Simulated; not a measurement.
## Stack of 2H-VSe2 under 2H-WSSe, shifted by a third of the diagonal in a perpendicular field

Aim: how the stack of 2H-VSe2 under 2H-WSSe, shifted by a third of the diagonal screens a field along its normal, and what the field does to its bands. A positive field points along +c.

Method: plane-wave DFT, PBE+U-D3(BJ), built-in PAW.

Report form: the programs' logs are mostly left out.

**1. The structure**

The cell holds 6 atoms: 3 Se, 1 V, 1 W and 1 S. Cell: a = 3.290 Å, b = 3.290 Å, c = 51.397 Å, α = 90.0°, β = 90.0°, γ = 120.0°. Regions: layer 1: 2H-VSe2, 3 atoms (2 Se and 1 V); layer 2: 2H-WSSe, 3 atoms (1 Se, 1 W and 1 S). Vacuum lies along c.

As a file:

```cif
data_structure
_symmetry_space_group_name_H-M 'P 1'
_symmetry_Int_Tables_number 1
_cell_length_a 3.2900
_cell_length_b 3.2900
_cell_length_c 51.3966
_cell_angle_alpha 90.000
_cell_angle_beta 90.000
_cell_angle_gamma 120.000
_cell_volume 481.79
loop_
_atom_site_label
_atom_site_type_symbol
_atom_site_fract_x
_atom_site_fract_y
_atom_site_fract_z
_atom_site_occupancy
Se1 Se 0.33333 0.66667 0.40080 1
V2 V 0.00000 0.00000 0.43477 1
Se3 Se 0.33333 0.66667 0.46874 1
Se4 Se 0.66667 0.33333 0.52906 1
W5 W 0.33333 0.66667 0.56623 1
S6 S 0.66667 0.33333 0.59920 1
```

**2. Relaxation**

The starting cell is a guess, so the in-plane lattice and the atoms are relaxed first, with the slab cut off from its images along the normal.

File input.yaml:

```yaml
crystal:
  lattice:
    - [3.29, 0.0, 0.0]
    - [-1.645, 2.8492235785, 0.0]
    - [0.0, 0.0, 51.3965796963]
  atoms:
    - { symbol: Se, position: [0.3333333333, 0.6666666667, 0.4008048808] }
    - { symbol: V, position: [0.0, 0.0, 0.4347737452], spin: 1.0 }
    - { symbol: Se, position: [0.3333333333, 0.6666666667, 0.4687426096] }
    - { symbol: Se, position: [0.6666666667, 0.3333333333, 0.5290579071] }
    - { symbol: W, position: [0.3333333333, 0.6666666667, 0.5662339205] }
    - { symbol: S, position: [0.6666666667, 0.3333333333, 0.5991951192] }
  periodic: [true, true, false]
magnetization:
  spin_polarized: true
kpoints:
  mp_grid: { grid: [12, 12, 1] }
hamiltonian:
  xc: pbe
  dispersion: d3bj
  hubbard: { sites: [{ species: V, l: d, u_eff: 4.0 }] }
scf:
  occupations: { method: fermi_dirac, width: 0.05 }
  convergence: { dr2_threshold: 1.0e-09 }
relax:
  f_tol: 0.004
  max_steps: 90
  cell: {}
output:
  write_potential: true
  write_density: true
  volumetric_format: npy
```

Started as:

```console
$ dft run input.yaml --threads 4 --pin off --max-ram 12288MiB --backend cpu --events-out ev --progress --plain --runs-dir out
```

Wall time 59 min (4 threads of Arm Neoverse V1, shared host); peak memory 6.8 GiB.

The steps of the relaxation:

```
step  energy less that of the first step (eV)  largest force component (eV/Å)  volume (Å³)
   1                                   0.0000                          2.7572       481.79
   2                                  -0.5957                          0.6554       478.74
   3                                  -0.6472                          0.2346       479.70
   4                                  -0.6378                          0.5624       482.92
   5                                  -0.6585                          0.0429       481.33
   6                                  -0.6588                          0.0120       482.09
   7                                  -0.6589                          0.0024       481.97
  8*                                  -0.6589                          0.0024       481.97
   9                                  -0.6715                          0.2103       481.97
  10                                  -0.6868                          0.2255       481.34
  11                                  -0.6049                          0.8307       483.57
  12                                  -0.7029                          0.1489       481.82
  13                                  -0.7016                          0.1839       479.66
  14                                  -0.7056                          0.0281       480.61
  15                                  -0.7059                          0.0078       479.73
  16                                  -0.7059                          0.0017       479.77
 17*                                  -0.7059                          0.0017       479.77
 17*                                  -0.7059                          0.0017       479.77
```

Relaxation steps marked * repeat the geometry before them on a plane-wave basis chosen anew for their cell, so energy and pressure can jump there. Relaxation steps 4, 11, 13 were tried and not accepted.

```csv
cell as run,before,after,change
a (Å),3.290,3.317,+0.8 %
b (Å),3.290,3.266,-0.7 %
γ (°),120.00,120.52,+0.4 %
```

The atoms that moved most (Å, along periodic axes as changes of fractional coordinates times the final cell, across vacuum about the mean position):

```
atom     dx      dy      dz  length
  S6  0.000  -0.002  -0.337   0.337
 Se1  0.000  -0.001   0.168   0.168
  W5  0.000  -0.009  -0.158   0.158
  V2  0.000   0.013   0.153   0.154
 Se3  0.000   0.001   0.116   0.116
 Se4  0.000  -0.002   0.058   0.058
```

Final coordinates:

```cif
data_structure
_symmetry_space_group_name_H-M 'P 1'
_symmetry_Int_Tables_number 1
_cell_length_a 3.3175
_cell_length_b 3.2663
_cell_length_c 51.3966
_cell_angle_alpha 90.000
_cell_angle_beta 90.000
_cell_angle_gamma 120.520
_cell_volume 479.77
loop_
_atom_site_label
_atom_site_type_symbol
_atom_site_fract_x
_atom_site_fract_y
_atom_site_fract_z
_atom_site_occupancy
Se1 Se 0.33320 0.66640 0.40407 1
V2 V 0.00240 0.00479 0.43775 1
Se3 Se 0.33343 0.66685 0.47099 1
Se4 Se 0.66628 0.33255 0.53018 1
W5 W 0.33166 0.66331 0.56316 1
S6 S 0.66638 0.33276 0.59265 1
```

This step gave:

```
energy at zero smearing : -30608.8171 eV
total moment            : 1.893 μB
site moments            : -0.1713, 2.052, -0.1804, -0.004835, -0.007184, -0.001239 μB
```

Site moment by atom:

| atom | site moment (μB) |
| --- | --- |
| Se1 | -0.17 |
| V2 | 2.05 |
| Se3 | -0.18 |
| Se4 | 0.00 |
| W5 | -0.01 |
| S6 | 0.00 |

The lattice constant a goes from 3.290 to 3.317 Å.

**3. Atoms held, field 0**

A sawtooth potential applies the field, turning back in the middle of the vacuum. With the dipole correction the typed value is the field outside the slab. The induced dipole is small, so the SCF threshold is tight.

The cell differs from the one that the last finished run ended in (c 51.397 → 27.692 Å).

File input.yaml:

```yaml
crystal:
  lattice:
    - [3.3174929512, 0.0, 0.0]
    - [-1.6587464756, 2.8137900817, 0.0]
    - [0.0, 0.0, 27.6922635251]
  atoms:
    - { symbol: Se, position: [0.333197751, 0.6663955021, 0.3250005184], spin: -0.17 }
    - { symbol: V, position: [0.0023969793, 0.0047939586, 0.387519452], spin: 2.05 }
    - { symbol: Se, position: [0.3334271947, 0.6668543894, 0.4492054251], spin: -0.18 }
    - { symbol: Se, position: [0.6662761236, 0.3325522473, 0.5590687245] }
    - { symbol: W, position: [0.3316568428, 0.6633136857, 0.6202731834], spin: -0.01 }
    - { symbol: S, position: [0.6663784418, 0.3327568836, 0.6749994816] }
magnetization:
  spin_polarized: true
kpoints:
  mp_grid: { grid: [18, 18, 1] }
  band_path:
    path: [[0, 0, 0], [0.5, 0, 0], [0.33333333, 0.33333333, 0], [0, 0, 0]]
    npoints: 16
hamiltonian:
  xc: pbe
  dispersion: d3bj
  hubbard: { sites: [{ species: V, l: d, u_eff: 4.0 }] }
scf:
  occupations: { method: fermi_dirac, width: 0.05 }
  convergence: { dr2_threshold: 1.0e-10 }
efield:
  axis: 3
  dipole_correction: true
  ramp_position: 0.97
  ramp_width: 0.06
  amplitude: 0
output:
  dos: { projected: true, e_range: [-6, 5] }
  bader: true
  write_potential: true
  write_density: true
  volumetric_format: npy
  elf: true
```

The job ended after 14 min (4 threads; peak memory 8.6 GiB; 53 min of CPU time).

This step gave:

```yaml
energy_at_zero_smearing: -30608.8195 eV
total_moment: 1.902 μB
site_moments: -0.1714, 2.058, -0.1792, -0.004762, -0.006539, -0.001151 μB
work_function_upper_face: 5.661 eV
work_function_lower_face: 5.687 eV
dipole_along_the_normal: 0.001346 e·Å
step_between_the_vacuum_levels: -0.02608 eV
```

Running mean over a fixed 2.7 Å (it still follows the layers) of the planar mean; the ramp of the sawtooth is left out. The electron's electrostatic potential energy less the Fermi level by z:

z (Å), electron's electrostatic potential energy less the Fermi level (eV) and a bar from the least value:
```
      3.5        5.7 ##############################
      4.0        5.7 ##############################
      4.5        5.7 ##############################
      5.0        5.7 ##############################
      5.5        5.7 ##############################
      6.0        5.6 ##############################
      6.5        5.5 ##############################
      7.0        4.7 ############################
      7.5        3.0 #########################
      8.0        1.2 #####################
      8.5       -0.6 ##################
      9.0       -2.5 ##############
      9.5       -4.7 ##########
     10.0       -5.8 ########
     10.5       -5.8 ########
     11.0       -5.8 ########
     11.5       -5.8 ########
     12.0       -4.6 ##########
     12.5       -2.5 ###############
     13.0       -0.8 ##################
     13.5        0.1 ###################
     14.0        0.2 ###################
     14.5       -0.2 ###################
     15.0       -1.6 ################
     15.5       -4.1 ###########
     16.0       -7.5 #####
     16.5       -9.3 ##
     17.0       -9.8 #
     17.5      -10.1 
     18.0       -9.5 #
     18.5       -6.5 #######
     19.0       -2.8 ##############
     19.5       -0.3 ###################
     20.0        2.1 #######################
     20.5        4.3 ###########################
     21.0        5.4 #############################
     21.5        5.6 ##############################
     22.0        5.6 ##############################
     22.5        5.7 ##############################
     23.0        5.7 ##############################
     23.5        5.7 ##############################
     24.0        5.7 ##############################
     24.5        5.7 ##############################
```

The density of states has structure finer than the step of the table below, so its rows give means over 0.25 eV, whole bins alone (the curve runs from -6 to 1.99 eV). Peaks (eV: height): total -4.370: 9.32, -3.460: 7.51, -3.350: 7.54, -2.720: 5.85, -2.200: 9.73, -1.040: 12.9, -0.820: 8.37; up -4.790: 4.45, -4.370: 6.94, -3.350: 5.42, -2.200: 7.49, -2.000: 4.37, -1.090: 5.24, 1.750: 4.85; down -4.460: 4.14, -3.520: 3.64, -2.770: 3.24, -2.140: 3.99, -1.200: 3.39, -1.040: 9.63, -0.820: 4.94.

Density of states against energy, zero at the Fermi level; means over each step; values in states/eV a cell:

```
energy (eV)  total     up   down
      -5.75   2.21   1.11   1.10
      -5.50   3.29   1.78   1.51
      -5.25   2.78   1.73   1.05
      -5.00   2.85   1.77   1.08
      -4.75   3.91   2.17   1.74
      -4.50   4.40   1.97   2.43
      -4.25   5.29   2.82   2.47
      -4.00   4.23   1.99   2.23
      -3.75   4.27   2.75   1.52
      -3.50   5.81   2.81   3.00
      -3.25   4.52   2.52   2.00
      -3.00   4.62   2.15   2.47
      -2.75   4.80   2.12   2.68
      -2.50   3.09   1.64   1.44
      -2.25   5.95   3.87   2.08
      -2.00   6.91   3.90   3.00
      -1.75   5.52   2.92   2.59
      -1.50   4.52   3.00   1.52
      -1.25   4.60   2.47   2.12
      -1.00   7.92   3.72   4.20
      -0.75   5.61   3.03   2.57
      -0.50   4.15   2.17   1.97
      -0.25   2.92   1.46   1.46
       0.00   1.88  0.866   1.01
       0.25   1.20  0.467  0.734
       0.50  0.714  0.339  0.375
       0.75  0.383  0.247  0.135
       1.00  0.184  0.184      0
       1.25   1.06   1.06      0
       1.50   1.44   1.33  0.113
       1.75   3.61   3.20  0.412
```

Projected DOS per atom over height of the atomic layer and energy from the Fermi level. Layers: Se V Se Se W S from below.

Ten even steps from '0' (0.00 states/eV) to '9' (1.77 states/eV), each cell a mean:
```
291150
040010
010000
000000
211000
322010
443041
444293
989353
655311
554854
464846
534222
534255
323456
445346
535233
524557
223433
112323
001454
000333
```
Columns: height of the atomic layer (Å) from 9 to 18.7 (not evenly spaced); rows upwards: energy from the Fermi level (eV) from -5.96 to 1.96.

Projected DOS per atom, spin up over height of the atomic layer and energy from the Fermi level. Layers: Se V Se Se W S from below.

Values in states/eV, 22 rows by 6 columns, each cell a mean:
```
0.40 1.46 0.33 0.13 0.45 0.06
0.18 0.81 0.17 0.02 0.13 0.01
0.10 0.28 0.09 0.00 0.01 0.00
0.09 0.08 0.08 0.00 0.00 0.00
0.14 0.12 0.13 0.00 0.00 0.00
0.20 0.25 0.20 0.03 0.12 0.03
0.27 0.60 0.27 0.07 0.40 0.09
0.38 0.68 0.40 0.21 0.93 0.30
0.58 1.14 0.61 0.24 0.44 0.26
0.68 0.85 0.59 0.33 0.18 0.19
0.46 0.84 0.34 0.70 0.50 0.40
0.46 1.00 0.47 0.78 0.44 0.60
0.34 0.51 0.34 0.18 0.17 0.20
0.31 0.44 0.30 0.25 0.44 0.42
0.26 0.41 0.21 0.43 0.57 0.65
0.47 0.65 0.50 0.33 0.38 0.51
0.42 0.45 0.46 0.20 0.25 0.27
0.41 0.28 0.28 0.54 0.54 0.71
0.24 0.34 0.36 0.34 0.27 0.29
0.24 0.29 0.32 0.31 0.23 0.29
0.11 0.12 0.16 0.41 0.50 0.43
0.01 0.01 0.03 0.34 0.32 0.29
```
Columns: height of the atomic layer (Å) from 9 to 18.7 (not evenly spaced); rows upwards: energy from the Fermi level (eV) from -5.96 to 1.96.

Projected DOS per atom, spin down over height of the atomic layer and energy from the Fermi level. Layers: Se V Se Se W S from below.

Values in states/eV, 22 rows by 6 columns, each cell a mean:
```
0.01 0.16 0.01 0.14 0.50 0.07
0.00 0.00 0.00 0.00 0.08 0.00
0.00 0.00 0.00 0.00 0.00 0.00
0.07 0.04 0.03 0.00 0.00 0.00
0.23 0.14 0.19 0.00 0.00 0.00
0.34 0.17 0.33 0.02 0.11 0.03
0.46 0.15 0.43 0.07 0.44 0.10
0.44 0.17 0.46 0.19 0.85 0.27
1.03 0.34 1.03 0.33 0.51 0.32
0.41 0.16 0.44 0.27 0.16 0.15
0.44 0.13 0.38 0.75 0.51 0.45
0.34 0.10 0.30 0.72 0.41 0.52
0.55 0.13 0.52 0.21 0.19 0.19
0.62 0.15 0.57 0.26 0.49 0.49
0.37 0.09 0.32 0.36 0.49 0.53
0.42 0.12 0.45 0.33 0.42 0.58
0.55 0.14 0.52 0.25 0.29 0.36
0.48 0.12 0.45 0.45 0.46 0.60
0.15 0.07 0.34 0.42 0.31 0.34
0.07 0.03 0.14 0.31 0.23 0.27
0.00 0.00 0.03 0.40 0.50 0.44
0.00 0.00 0.02 0.35 0.32 0.29
```
Columns: height of the atomic layer (Å) from 9 to 18.7 (not evenly spaced); rows upwards: energy from the Fermi level (eV) from -5.96 to 1.96.

Deep bands are left out, so band numbers here count from the lowest band kept and differ from the log's. The electronic bands at the labelled points (eV, zero at the Fermi level; # counts the bands kept):

| point | up #12 | up #13 | up #14 | up #15 | down #9 | down #10 | down #12 | down #13 |
| --- | --- | --- | --- | --- | --- | --- | --- | --- |
| Γ | -0.47 | -0.42 | 0.10 | 2.48 | 0.04 | 0.25 | 0.79 | 0.82 |
| halfway | -1.18 | -1.06 | -0.87 | 0.87 | -1.72 | -1.14 | -0.18 | 0.17 |
| (1/2,0,0) | -1.20 | -1.11 | -1.01 | 0.09 | -1.22 | -1.16 | -0.82 | -0.20 |
| halfway | -1.52 | -1.12 | -0.54 | -0.43 | -2.18 | -1.87 | -1.08 | -0.52 |
| (1/3,1/3,0) | -1.58 | -0.88 | -0.75 | -0.14 | -3.02 | -2.44 | -1.03 | -0.14 |
| halfway | -0.89 | -0.84 | -0.79 | 0.23 | -1.63 | -1.32 | -0.64 | -0.57 |
| Γ | -0.47 | -0.42 | 0.10 | 2.48 | 0.04 | 0.25 | 0.79 | 0.82 |

Spin density in the ca plane at fractional y = 0.663, with atoms of Se and W within 0.2 Å of it.

Values in e/Å³, 5 rows by 16 columns, each cell a mean:
```
 0.00  0.00  0.00  0.00  0.00  0.00  0.00  0.00  0.09  0.12  0.00 -0.01  0.00  0.00  0.00  0.00
 0.00  0.00  0.00  0.00  0.00  0.00 -0.01 -0.01  0.05  0.06 -0.01 -0.01  0.00  0.00  0.00  0.00
 0.00  0.00  0.00  0.00  0.00  0.00 -0.02 -0.02 -0.01  0.00 -0.03 -0.02  0.00  0.00  0.00  0.00
 0.00  0.00  0.00  0.00  0.00  0.00 -0.01  0.00 -0.02 -0.01 -0.01 -0.01  0.00  0.00  0.00  0.00
 0.00  0.00  0.00  0.00  0.00  0.00 -0.01 -0.02  0.03  0.03 -0.02 -0.02  0.00  0.00  0.00  0.00
```
Columns run along c (16.0 Å, from fractional 0.07 to 0.65 of the cell), rows up along a (3.3 Å). Atoms in or near the plane, at fractional coordinates: Se at (0.33, 0.33), Se at (0.45, 0.33), W at (0.62, 0.33).

Valence density in the ca plane at fractional y = 0.663, with atoms of Se and W within 0.2 Å of it. It is the smooth field of the valence electrons, not physical close to the nuclei.

Ten steps, logarithmic in the rise over the least value, from '0' (0 e/Å³) to '9' (30 e/Å³), each cell a mean:
```
00000000000000000000111111111100000012221111
00000000000000000000001111110000000112221111
00000000000000000011111111111110000011211111
00000000000000000123321111122322100001112343
00000000000000000146742111125763100000113565
00000000000000001259962111137984200000114666
00000000000000000258962111136984200000113566
00000000000000000124532111123542100001112455
00000000000000000012221111112211000011111222
```
Columns run along c (16.0 Å, from fractional 0.07 to 0.65 of the cell), rows up along a (3.3 Å). Atoms in or near the plane, at fractional coordinates: Se at (0.33, 0.33), Se at (0.45, 0.33), W at (0.62, 0.33).

Electrostatic potential energy in the ca plane at fractional y = 0.663, with atoms of Se and W within 0.2 Å of it. With pseudopotentials it is smooth inside the atoms' cores, unlike the true potential.

Values in eV, 5 rows by 16 columns, each cell a mean:
```
  5   3  -6   1   5   6   2  -7   1   1  -3   5   7   8   8   8
  0   0  -2   0  -2   5   3  -3  -4  -5   0   5   7   8   8   8
-12 -11   3  -8 -12   0   6   2 -29 -31   2   7   8   8   8   8
-11 -11   3  -9  -9  -2   6   2 -33 -35   1   7   8   8   8   8
 -7  -6   0  -3  -9   4   5   1 -14 -15   2   6   8   8   8   8
```
Columns run along c (16.0 Å, from fractional 0.30 to 0.88 of the cell; values clipped at the 3rd and 97th percentile), rows up along a (3.3 Å). Atoms in or near the plane, at fractional coordinates: Se at (0.33, 0.33), Se at (0.45, 0.33), W at (0.62, 0.33).

The work function of the upper face is 5.66 eV.

**4. Single point, field 0.1 V/Å**

Changes to input.yaml since step 3:

```diff
@@ -29,8 +29,6 @@
   dipole_correction: true
-  ramp_position: 0.97
-  ramp_width: 0.06
-  amplitude: 0
+  ramp_position: 0.9549
+  ramp_width: 0.0849
+  amplitude: 0.1
 output:
-  dos: { projected: true, e_range: [-6, 5] }
-  bader: true
   write_potential: true
@@ -38,2 +36 @@
   volumetric_format: npy
-  elf: true
```

It took 14 min on 4 threads; peak memory 8.7 GiB; 54 min of CPU time.

The dipole is 0.0621 e·Å, 0.0607 e·Å from its value without field.

**5. Single point, field -0.1 V/Å**

Changes to input.yaml since step 4:

```diff
@@ -31,3 +31,3 @@
   ramp_width: 0.0849
-  amplitude: 0.1
+  amplitude: -0.1
 output:
```

It took 28 min on 4 threads; peak memory 8.6 GiB.

The run was cut off at the time limit after its SCF cycle had converged; no result of it is taken.

**6. Atoms held, field 0.2 V/Å**

Changes to input.yaml since step 5:

```diff
@@ -31,3 +31,3 @@
   ramp_width: 0.0849
-  amplitude: -0.1
+  amplitude: 0.2
 output:
```

Elapsed: 15 min, on 4 threads; peak memory 8.6 GiB; 61 min of CPU time.

The dipole is 0.123 e·Å, 0.122 e·Å from its value without field.

**7. Single point, field -0.2 V/Å**

Changes to input.yaml since step 6:

```diff
@@ -31,3 +31,3 @@
   ramp_width: 0.0849
-  amplitude: 0.2
+  amplitude: -0.2
 output:
```

Wall time 23 min (4 threads); peak memory 8.6 GiB.

The run was cut off at the time limit after its SCF cycle had converged; no result of it is taken.

**8. Atoms held, field 0.35 V/Å**

Changes to input.yaml since step 7:

```diff
@@ -29,6 +29,8 @@
   dipole_correction: true
-  ramp_position: 0.9549
-  ramp_width: 0.0849
-  amplitude: -0.2
+  ramp_position: 0.9337
+  ramp_width: 0.1272
+  amplitude: 0.35
 output:
+  dos: { projected: true, e_range: [-6, 5] }
+  bader: true
   write_potential: true
@@ -36 +38,2 @@
   volumetric_format: npy
+  elf: true
```

Elapsed: 19 min, on 4 threads; peak memory 4.9 GiB.

Residual by cycle:

cycle, log10 residual and a bar from the least value:
```
        1        0.4 ######################
       12       -0.4 ####################
       22       -2.5 ###############
       33       -4.7 ##########
       43       -5.4 ########
       54        3.7 ##############################
       64       -2.4 ###############
       75        0.4 ######################
       85       -4.2 ###########
       96       -8.9 
      106       -0.6 ####################
      117       -7.5 ###
```

The run was cut off at its time limit.

After 117 cycles the residual stands at 3.5e-8.

(Continued in part 2 of 2.)

[Logs are printed without paths, hosts, clocks, repeated set-up lines and the standing remarks that a program may print on its own settings, such as how far it seeks lower states.]

[Hosts, paths, dates, database ids (printed as entryN), source tags and the programs' standing remarks are cut or masked in the printed files.]

[Maps of the electrostatic potential energy from the program leave out the sawtooth potential of an applied field or a dipole correction, so their vacuum need not be flat; planar profiles and work functions include it.]

[The density of states shown here was stored with 400 of the rows of the run's finer table, so its peaks can read low, often by over a quarter, or be missed, and its means over a window can be off by a tenth or more.]
